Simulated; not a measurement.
Computed results, one entry a study.

**A hypothetical structure for CrInCl3F2**

It takes space group Immm (No. 71, orthorhombic). The conventional cell has a = 4.622 Å, b = 7.774 Å, c = 8.147 Å, α = 90.00°, β = 90.00°, γ = 90.00°. Nearest to In lie 2 F at 2.17 Å and 4 Cl at 2.77 Å. Cr has 2 F at 1.90 Å and 4 Cl at 2.31 to 2.36 Å nearest. Cl has 2 Cr at 2.31 Å nearest. Cl has 1 Cr at 2.36 Å and 2 In at 2.77 Å nearest. F has 1 Cr at 1.90 Å and 1 In at 2.17 Å nearest. Farther neighbours and most contacts between anions are not listed.

```yaml
method: DFT, PBEsol, plane-wave PAW, files of the set soft_1, scalar-relativistic, ferromagnetic start, cell and ions relaxed at zero pressure; PAW set soft_1
program: unnamed code
settings: cutoff 420 eV, 7×7×7 k-mesh, Fermi-Dirac occupations, smearing width 0.05 eV, collinear spin, PAW set soft 1, starting moments 0 3 0 0 0 0 0 μB
cost: 1 run, 1.8 min in all on 4 threads of Arm Neoverse V1, shared host (the runs of this entry)
notes: The run is spin-polarised, with a total moment of 3.16 μB a cell (absolute 3.38).
space_group_relaxed: Immm
conventional_cell: a = 4.622, b = 7.774, c = 8.147 Å; α = 90.0°, β = 90.0°, γ = 90.0°
volume_per_atom: 20.91 Å³ (guess 23.06)
total_moment: 3.16 μB in the cell of 7 atoms
```

CrInCl3F2 relaxes to Immm with a = 4.622, b = 7.774 and c = 8.147 Å. The guessed volume was 10 % too large.

[Logs are printed without paths, hosts, clocks, repeated set-up lines and the standing remarks that a program may print on its own settings, such as how far it seeks lower states.]

[Hosts, paths, dates, database ids (printed as entryN), source tags and the programs' standing remarks are cut or masked in the printed files.]
